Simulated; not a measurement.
# MoSeS monolayer, Janus under uniaxial strain along the armchair direction, normal to a, with the width clamped

Wanted: the shifts of the zone-centre modes of MoSeS monolayer, Janus with strain.

Program: an electronic-structure code. Level of theory: DFT PBEsol, scalar-relativistic, plane waves, PAW; PAW set soft_1. Results are calculated unless marked as measured.

## (1) The structure

The cell holds 3 atoms: 1 Mo, 1 S and 1 Se. Its edges and angles: a = 3.300 Å, b = 3.300 Å, c = 30.400 Å, α = 90.0°, β = 90.0°, γ = 120.0°. Vacuum lies along c. The height across the vacuum is the one that the program set for its solve, not the one typed.

## (2) A rough relaxation first

The start is far from rest, so a relaxation with loose tolerances brings it close first. The program lengthens the typed cell of 20.0 Å along the normal to 30.4 Å, as its cut-off of the electrostatics needs, and moves no atom.

input.yaml reads:

```yaml
crystal:
  lattice:
    - [3.3, 0.0, 0.0]
    - [-1.65, 2.85788, 0.0]
    - [0.0, 0.0, 20.0]
  atoms:
    - { symbol: Mo, position: [0.333333, 0.666667, 0.5] }
    - { symbol: S, position: [0.666667, 0.333333, 0.58] }
    - { symbol: Se, position: [0.666667, 0.333333, 0.415] }
  periodic: [true, true, false]
kpoints:
  mp_grid: { grid: [9, 9, 1] }
hamiltonian:
  xc: pbesol
  pseudopotentials: { kind: paw, paw: { folder: soft_1 }, xc_functional: pbe }
scf:
  occupations: { method: gaussian, width: 0.1 }
output:
  forces: true
  stress: true
  eigenvalues: true
relax:
  adjacent_minimum: "off"
  f_tol: 0.05
  max_steps: 80
  cell: { stress_2d_tol: 0.02 }
```

Command:

```sh
$ dft run input.yaml --threads 4 --pin off --max-ram 16384MiB --backend cpu --events-out ev --progress --plain --runs-dir out
```

Numbers of over 12 decimals in the logs are rounded to 6 here.

Output:

```text
[...]
F+E_penalty+E_count = -11209.08495025 eV   max|allowed force component| = 2.542e-3 eV/Å   (the final SCF, on the basis selected at the relaxed cell)
  cell:  # Å, volume = 270.0908 Å³
    - [3.202969, 0, 0]
    - [-1.601485, 2.773853, 0]
    - [0, 0, 30.4]
  atoms:
    - { symbol: Mo, position: [0.333333, 0.666667, 0.329746] }
    - { symbol: S, position: [0.666667, 0.333333, 0.379892] }
    - { symbol: Se, position: [0.666667, 0.333333, 0.273914] }
[key lines of the parts left out:]
SCF converged after 9 iterations
Free energy (F): -11209.084950 eV
Fermi energy:    -4.831213 eV
P = ½ c Tr σ = 0.0098 N/m
```

Elapsed: 19 s, on 4 threads of Arm Neoverse V1, shared host; peak memory 0.58 GiB.

Step by step:

```
step  energy less that of the first step (eV)  largest force component (eV/Å)  volume (Å³)
   1                                   0.0000                          1.6052       286.70
   2                                  -0.1302                          1.0418       270.38
   3                                  -0.1762                          0.2169       267.86
   4                                  -0.1798                          0.0286       270.56
   5                                  -0.1799                          0.0023       270.09
  6*                                  -0.1794                          0.0025       270.09
```

Relaxation steps marked * repeat the geometry before them on a plane-wave basis chosen anew for their cell, so energy and pressure can jump there.

The run keeps the 6 symmetry operations that it works with, so distortions that break them were not tested.

| cell as run | before | after | change |
| --- | --- | --- | --- |
| a (Å) | 3.300 | 3.203 | -2.9 % |
| b (Å) | 3.300 | 3.203 | -2.9 % |

The atoms that moved most (Å, along periodic axes as changes of fractional coordinates times the final cell, across vacuum about the mean position):

```
atom     dx     dy      dz  length
  S2  0.000  0.000  -0.051   0.051
 Se3  0.000  0.000   0.027   0.027
 Mo1  0.000  0.000   0.024   0.024
```

The relaxed structure:

```xyz
3
Lattice="3.2030 0.0000 0.0000 -1.6015 2.7739 0.0000 0.0000 0.0000 30.4000" Properties=species:S:1:pos:R:3
Mo    0.0000    1.8492   10.0243
S     1.6015    0.9246   11.5487
Se    1.6015    0.9246    8.3270
```

Numbers from this step:

- gap on the k-mesh: 1.702 eV
- area per atom: 2.962 Å²

The relaxation ends with a largest force component of 0.0025 eV/Å.

## (3) Relaxation

Harmonic phonons are second derivatives at a point where the forces vanish, and they are wanted at zero stress, so atoms and cell are relaxed first.

input.yaml reads:

```yaml
crystal:
  lattice:
    - [3.2029693327, 0.0, 0.0]
    - [-1.6014846663, 2.7738528096, 0.0]
    - [0.0, 0.0, 30.4]
  atoms:
    - { symbol: Mo, position: [0.3333333333, 0.6666666667, 0.3297463016] }
    - { symbol: S, position: [0.6666666667, 0.3333333333, 0.3798918377] }
    - { symbol: Se, position: [0.6666666667, 0.3333333333, 0.2739144923] }
  periodic: [true, true, false]
kpoints:
  mp_grid: { grid: [12, 12, 1] }
hamiltonian:
  xc: pbesol
  pseudopotentials: { kind: paw, paw: { folder: soft_1 }, xc_functional: pbe }
scf:
  occupations: { method: gaussian, width: 0.02 }
output:
  forces: true
  stress: true
  eigenvalues: true
  write_density: true
  write_potential: true
  elf: true
  volumetric_format: npy
relax:
  adjacent_minimum: "off"
  f_tol: 0.005
  max_steps: 80
  cell: { stress_2d_tol: 0.02 }
```

Output:

```text
[...]
Crystal: 3 atoms, lattice volume = 270.091 Å³
Basis set: ecut = 420 eV, 5333 PW (Γ), exchange–correlation on 48×48×432 points (8 copies of the dense FFT grid, shifted against one another)
Bands: 22, of which v1, the nominal top of the filled ones, is band 18 counted from 1 (17 counted from 0)
Symmetry: 6 space group operations
[...]
k-points: 19 of 144 (time reversal used)
[...]
SCF iter   1: F=—  HF=-11210.342572 eV  |F-HF|=—  |Δ(HF+E_count)|=         —  Δρ=3.57e-2  dr2=5.11e0  ethr=3.10e-3  ⟨swp⟩=18.0  Hψ=3851  notcnv=0
[...]
SCF iter  11: F=-11209.085000 eV  HF=-11209.085000 eV  |F-HF|=3.95e-10  |Δ(HF+E_count)|=   2.35e-8  Δρ=4.88e-7  dr2=1.97e-9  ethr=2.47e-11  ⟨swp⟩=10.4  Hψ=3312  notcnv=0
SCF 1 converged in 11 iterations: F = -11209.085000 eV  dr2 = 1.97e-9
[...]
relax step   1: F+E_penalty+E_count = -11209.08499986 eV  Δ(F+E_penalty+E_count) = +0.000e0 eV  max|allowed force component| = 2.505e-3 eV/Å  Δτ_max = 0.0000 Å  P = +0.010 N/m  Ω = 270.091 Å³  fix = [c, alpha, beta]  reactions: c +0.000 N/m  (11 SCF iters, dr2 threshold 1.00e-7 eV, accepted)
[...]
SCF iter   1: F=—  HF=-11209.085003 eV  |F-HF|=—  |Δ(HF+E_count)|=         —  Δρ=1.22e-6  dr2=5.28e-9  ethr=2.46e-7  ⟨swp⟩=6.6  Hψ=5758  notcnv=0
eigensolver tolerance schedule: the retry pair's looser diagonalisation over-reported the residual by 16783.03 of it (diagonalisation noise at an unbounded share of the residual, at the tolerance the schedule requests for it); recorded, not acted on — ethr = c·dr2/N_el stays at c = 1.0e-1
[...]
SCF iter   2: F=—  HF=-11209.085000 eV  |F-HF|=—  |Δ(HF+E_count)|=   3.01e-6  Δρ=8.51e-7  dr2=9.78e-9  ethr=1.47e-11  ⟨swp⟩=6.7  Hψ=1661  notcnv=0
[...]
SCF iter   7: F=-11209.085000 eV  HF=-11209.085000 eV  |F-HF|=5.46e-11  |Δ(HF+E_count)|=  3.53e-10  Δρ=1.54e-8  dr2=1.13e-12  ethr=1.00e-12  ⟨swp⟩=11.2  Hψ=3120  notcnv=0
SCF 2 converged in 7 iterations: F = -11209.085000 eV  dr2 = 1.13e-12
relax step   2: F+E_penalty+E_count = -11209.08499987 eV  Δ(F+E_penalty+E_count) = -1.775e-9 eV  max|allowed force component| = 2.504e-3 eV/Å  Δτ_max = 0.0000 Å  P = +0.010 N/m  Ω = 270.091 Å³  fix = [c, alpha, beta]  reactions: c +0.000 N/m  stress off target by 9.97e-3 N/m on what of the cell is left free  SCF on the basis re-selected at this cell (its energy is not comparable with the rows above)  (7 SCF iters)
basis re-selected at this cell: Δ(F+E_penalty+E_count) = -1.775e-9 eV, ΔP = +0.000 N/m vs the last step (what re-selecting the basis moved, of the pressure what is left beyond the Pulay correction that the steps carried, after the strain that the cell walked since its last selection, with what the two solves' SCF thresholds leave and, on support functions, any second-order correction that the steps lacked; it is no m [...]
WARN: The output density's exchange-correlation potential varies sharply where the density is thin. Do not read a vacuum level from v_tot or v_xc, or from such a field of the output density. On a cell that repeats whose density bears no net charge and no dipole along the vacuum's axis use v_es (v_loc + v_h of the components); under efield.dipole_correction with no amplitude use v_es + v_field, which holds any externa [...]
SCF converged after 7 iterations
Free energy (F): -11209.085000 eV
[...]
Internal energy: -11209.085000 eV  (E = F + TS)
E sigma→0 (E₀):  -11209.085000 eV
Fermi energy:    -4.831212 eV
[...]
--- Forces (eV/Å), atoms counted from 1 ---
  atom   1  Mo     0.00000000    -0.00000000    -0.00103837
  atom   2  S      0.00000000     0.00000000     0.00250432
  atom   3  Se    -0.00000000     0.00000000    -0.00146635
  max |Σ_I F_I| component: 3.98e-7 eV/Å
--- 2D stress c σ (N/m, compression-positive) ---
        0.009973      -0.000000       0.000000
       -0.000000       0.009973       0.000000
        0.000000       0.000000       0.000000
  P = ½ c Tr σ = 0.0100 N/m
--- Band table (eV; the first three rows and the last of 19) ---
  k-point 0: bands = [... 14 lower, -7.6713, -6.8370, -6.8370, -5.7536, -2.7253, -2.7253, -2.3628, -2.3628]
  k-point 1: bands = [... 14 lower, -7.8792, -6.9794, -6.7582, -5.7783, -2.9213, -2.7838, -2.6284, -2.4365]
  k-point 2: bands = [... 14 lower, -7.9096, -7.2192, -6.8088, -5.9645, -3.4823, -3.0080, -2.8853, -2.1372]
  k-point 18: bands = [... 14 lower, -9.1594, -8.6500, -7.8155, -5.6821, -3.9803, -2.8375, -2.1950, -0.8101]
--- Relaxed structure (1 steps of the walk, 1 accepted, 1 SCFs on fresh bases) ---
[...]
cell:  # Å, volume = 270.0908 Å³
    - [3.202969, -2.8867490458900593e-11, 0.0]
    - [-1.601485, 2.773853, 0.0]
    - [0.0, 0.0, 30.4]
  atoms:
    - { symbol: Mo, position: [0.333333, 0.666667, 0.329746] }
    - { symbol: S, position: [0.666667, 0.333333, 0.379892] }
    - { symbol: Se, position: [0.666667, 0.333333, 0.273914] }
```

Wall time 10 s (4 threads); peak memory 0.6 GiB.

Little changed from the start: no atom moved by 0.005 Å and no cell edge by 0.1 %.

Electrostatic potential energy in the ac plane at fractional y = 0.333, with atoms of S and Se within 0.2 Å of it. With pseudopotentials it is smooth inside the atoms' cores, unlike the true potential.

Ten even steps from '0' (-22 eV) to '9' (0 eV), each cell a mean:
```
99999999999999999
99999999999999999
99999999999999999
99999999999999999
99999999999999999
99999999999999999
99999999999999999
99999999999999999
99999999999999999
99999999999999999
99999999999999999
99999999999999999
99999999999999999
99999999999999999
78998873100000125
54434455433333345
54333455444444445
67888751025665102
99999998887778889
99999999999999999
99999999999999999
99999999999999999
99999999999999999
99999999999999999
```
Columns run along a (3.2 Å; values clipped at the 3rd and 97th percentile), rows up along c (30.4 Å). Atoms in or near the plane, at fractional coordinates: S at (0.67, 0.38), Se at (0.67, 0.27).

Valence density in the ac plane at fractional y = 0.333, with atoms of S and Se within 0.2 Å of it. It is the smooth field of the valence electrons, not physical close to the nuclei.

Ten steps, logarithmic in the rise over the least value, from '0' (0 e/Å³) to '9' (23 e/Å³), each cell a mean:
```
00000000000000000
00000000000000000
00000000000000000
00000000000000000
00000000000000000
00000000000000000
00000000000000000
00000000000000000
00000000000000000
00000000000000000
00000000000000000
00000000000000000
00000000000000000
00000000000000000
11000112333233332
22222222222222222
22222222223333222
11111122468997532
00000000011111100
00000000000000000
00000000000000000
00000000000000000
00000000000000000
00000000000000000
```
Columns run along a (3.2 Å), rows up along c (30.4 Å). Atoms in or near the plane, at fractional coordinates: S at (0.67, 0.38), Se at (0.67, 0.27).

ELF in the ac plane at fractional y = 0.333, with atoms of S and Se within 0.2 Å of it. It is the smooth field of the valence electrons, not physical close to the nuclei.

Ten even steps from '0' (0.00) to '9' (0.84), each cell a mean:
```
00000000000000000
00000000000000000
00000000000000000
00000000000000000
00000000000000000
00000000000000000
00000000000000000
00000000000000000
00000000000000000
00000000000000000
00000000000000000
00000000000000000
00000000000000000
20000124678887754
74112589986556999
43222345665556665
33222345555555554
75213689875446898
31000146789999875
00000000011111100
00000000000000000
00000000000000000
00000000000000000
00000000000000000
```
Columns run along a (3.2 Å), rows up along c (30.4 Å). Atoms in or near the plane, at fractional coordinates: S at (0.67, 0.38), Se at (0.67, 0.27).

## (4) Tight relaxation

Phonons need small forces and stress, so the relaxation is finished with tight tolerances on 12×12×1 k points.

input.yaml: that of step 3 with these lines changed.

```diff
@@ -16,3 +16,3 @@
 scf:
-  occupations: { method: gaussian, width: 0.02 }
+  occupations: { method: fixed }
 output:
@@ -27,4 +27,4 @@
   adjacent_minimum: "off"
-  f_tol: 0.005
-  max_steps: 80
-  cell: { stress_2d_tol: 0.02 }
+  f_tol: 0.001
+  max_steps: 60
+  cell: { stress_2d_tol: 0.002 }
```

Output:

```text
[...]
Crystal: 3 atoms, lattice volume = 270.091 Å³
Basis set: ecut = 420 eV, 5333 PW (Γ), exchange–correlation on 48×48×432 points (8 copies of the dense FFT grid, shifted against one another)
Bands: 22, of which v1, the nominal top of the filled ones, is band 18 counted from 1 (17 counted from 0)
Symmetry: 6 space group operations
[...]
k-points: 19 of 144 (time reversal used)
[...]
--- Relaxed structure (3 steps of the walk, 3 accepted, 1 SCFs on fresh bases) ---
[...]
cell:  # Å, volume = 270.1142 Å³
    - [3.203108, -2.8868741925194358e-11, 0]
    - [-1.601554, 2.773973, 0]
    - [0, 0, 30.4]
  atoms:
    - { symbol: Mo, position: [0.333333, 0.666667, 0.329746] }
    - { symbol: S, position: [0.666667, 0.333333, 0.379894] }
    - { symbol: Se, position: [0.666667, 0.333333, 0.273913] }
[key lines of the parts left out:]
SCF converged after 10 iterations
Free energy (F): -11209.085000 eV
Fermi energy:    -5.682095 eV
P = ½ c Tr σ = -0.0007 N/m
```

The job ended after 17 s (4 threads; peak memory 0.6 GiB; 66 s of CPU time).

Little changed from the start: no atom moved by 0.005 Å and no cell edge by 0.1 %.

Numbers from this step:

| Quantity | Value |
| --- | --- |
| gap on the k-mesh | 1.701 eV |

ELF in the ac plane at fractional y = 0.333, with atoms of S and Se within 0.2 Å of it. It is the smooth field of the valence electrons, not physical close to the nuclei.

Ten even steps from '0' (0.00) to '9' (0.84), each cell a mean:
```
00000000000000000
00000000000000000
00000000000000000
00000000000000000
00000000000000000
00000000000000000
00000000000000000
00000000000000000
00000000000000000
00000000000000000
00000000000000000
00000000000000000
00000000000000000
20000124678887754
74112589986556999
43222345665556665
33222345555555554
75213689875446898
31000146789999875
00000000011111100
00000000000000000
00000000000000000
00000000000000000
00000000000000000
```
Columns run along a (3.2 Å), rows up along c (30.4 Å). Atoms in or near the plane, at fractional coordinates: S at (0.67, 0.38), Se at (0.67, 0.27).

Electrostatic potential energy in the ac plane at fractional y = 0.333, with atoms of S and Se within 0.2 Å of it. With pseudopotentials it is smooth inside the atoms' cores, unlike the true potential.

Values in eV, 24 rows by 14 columns, each cell a mean:
```
  0   0   0   0   0   0   0   0   0   0   0   0   0   0
  0   0   0   0   0   0   0   0   0   0   0   0   0   0
  0   0   0   0   0   0   0   0   0   0   0   0   0   0
  0   0   0   0   0   0   0   0   0   0   0   0   0   0
  0   0   0   0   0   0   0   0   0   0   0   0   0   0
  0   0   0   0   0   0   0   0   0   0   0   0   0   0
  0   0   0   0   0   0   0   0   0   0   0   0   0   0
  0   0   0   0   0   0   0   0   0   0   0   0   0   0
  0   0   0   0   0   0   0   0   0   0   0   0   0   0
  0   0   0   0   0   0   0   0   0   0   0   0   0   0
  0   0   0   0   0   0   0   0   0   0   0   0   0   0
  0   0   0   0   0   0   0   0   0   0   0   0   0   0
  0   0   0   0   0   0   0   0   0   0   0   0   0   0
  0   0   0   0   0   0   0  -1  -1  -1  -1  -1  -1   0
 -5  -3  -2  -2  -3  -8 -16 -20 -21 -22 -22 -21 -18 -12
-10 -12 -13 -13 -11 -10 -12 -14 -15 -15 -15 -14 -13 -10
-11 -13 -14 -14 -12 -10 -11 -12 -13 -13 -13 -13 -12 -10
 -8  -4  -3  -3  -6 -13 -21 -19 -11  -7  -8 -15 -21 -17
 -1  -1  -1  -1  -1  -2  -2  -3  -4  -5  -5  -4  -3  -2
  0   0   0   0   0   0   0   0   0   0   0   0   0   0
  0   0   0   0   0   0   0   0   0   0   0   0   0   0
  0   0   0   0   0   0   0   0   0   0   0   0   0   0
  0   0   0   0   0   0   0   0   0   0   0   0   0   0
  0   0   0   0   0   0   0   0   0   0   0   0   0   0
```
Columns run along a (3.2 Å; values clipped at the 3rd and 97th percentile), rows up along c (30.4 Å). Atoms in or near the plane, at fractional coordinates: S at (0.67, 0.38), Se at (0.67, 0.27).

Valence density in the ac plane at fractional y = 0.333, with atoms of S and Se within 0.2 Å of it. It is the smooth field of the valence electrons, not physical close to the nuclei.

Ten steps, logarithmic in the rise over the least value, from '0' (0 e/Å³) to '9' (23 e/Å³), each cell a mean:
```
00000000000000000
00000000000000000
00000000000000000
00000000000000000
00000000000000000
00000000000000000
00000000000000000
00000000000000000
00000000000000000
00000000000000000
00000000000000000
00000000000000000
00000000000000000
00000000000000000
11000112333233332
22222222222222222
22222222223333222
11111122468997532
00000000011111100
00000000000000000
00000000000000000
00000000000000000
00000000000000000
00000000000000000
```
Columns run along a (3.2 Å), rows up along c (30.4 Å). Atoms in or near the plane, at fractional coordinates: S at (0.67, 0.38), Se at (0.67, 0.27).

The largest force component left is 0.14 meV/Å, within the tolerances set.

(Part 1 of 3 ends here.)

[Logs are printed without paths, hosts, clocks, repeated set-up lines and the standing remarks that a program may print on its own settings, such as how far it seeks lower states.]

[Hosts, paths, dates, database ids (printed as entryN), source tags and the programs' standing remarks are cut or masked in the printed files.]
